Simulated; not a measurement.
Computed results, one entry a study.

```cif
data_lagas3
_symmetry_space_group_name_H-M 'Pm-3m'
_symmetry_Int_Tables_number 221
_cell_length_a 4.6786
_cell_length_b 4.6786
_cell_length_c 4.6786
_cell_angle_alpha 90.000
_cell_angle_beta 90.000
_cell_angle_gamma 90.000
_cell_volume 102.41
loop_
_atom_site_label
_atom_site_type_symbol
_atom_site_symmetry_multiplicity
_atom_site_Wyckoff_symbol
_atom_site_fract_x
_atom_site_fract_y
_atom_site_fract_z
_atom_site_occupancy
La1 La 1 a 0.00000 0.00000 0.00000 1
Ga1 Ga 1 b 0.50000 0.50000 0.50000 1
S1 S 3 c 0.50000 0.50000 0.00000 1
_calc_subject 'LaGaS3 (model cell, started as cubic perovskite with Ga in the octahedra): relaxing the cell for a phonon run'
_calc_method 'DFT PBEsol, scalar-relativistic, plane waves, PAW; PAW set soft_1'
_calc_program 'unnamed code'
_calc_settings_of_one_run 'cutoff 420 eV, 8×8×8 k-mesh, Methfessel-Paxton occupations, smearing width 0.2 eV, PAW set soft 1'
_calc_cost '4 runs, 12 s in all on 8 threads of Arm Neoverse V1, shared host (the runs of this entry)'
_calc_notes 'The structure was built from a prototype and need not be the compound’s stable phase. Spin-orbit coupling is left out, which can matter for the heavy elements here. The PAW files were made for PBE and serve the other functionals too. The starting cell was built on a prototype and not taken from a measurement, so the phase need not exist.'
_calc_space_group_after_relaxation_within_0p01_a 'Pm-3m'
_calc_lattice_constant_a '4.679 Å'
_calc_lattice_constant_b '4.679 Å'
_calc_lattice_constant_c '4.679 Å'
_calc_volume_per_atom '20.5 Å³'
```

[Logs are printed without paths, hosts, clocks, repeated set-up lines and the standing remarks that a program may print on its own settings, such as how far it seeks lower states.]

[Hosts, paths, dates, database ids (printed as entryN), source tags and the programs' standing remarks are cut or masked in the printed files.]
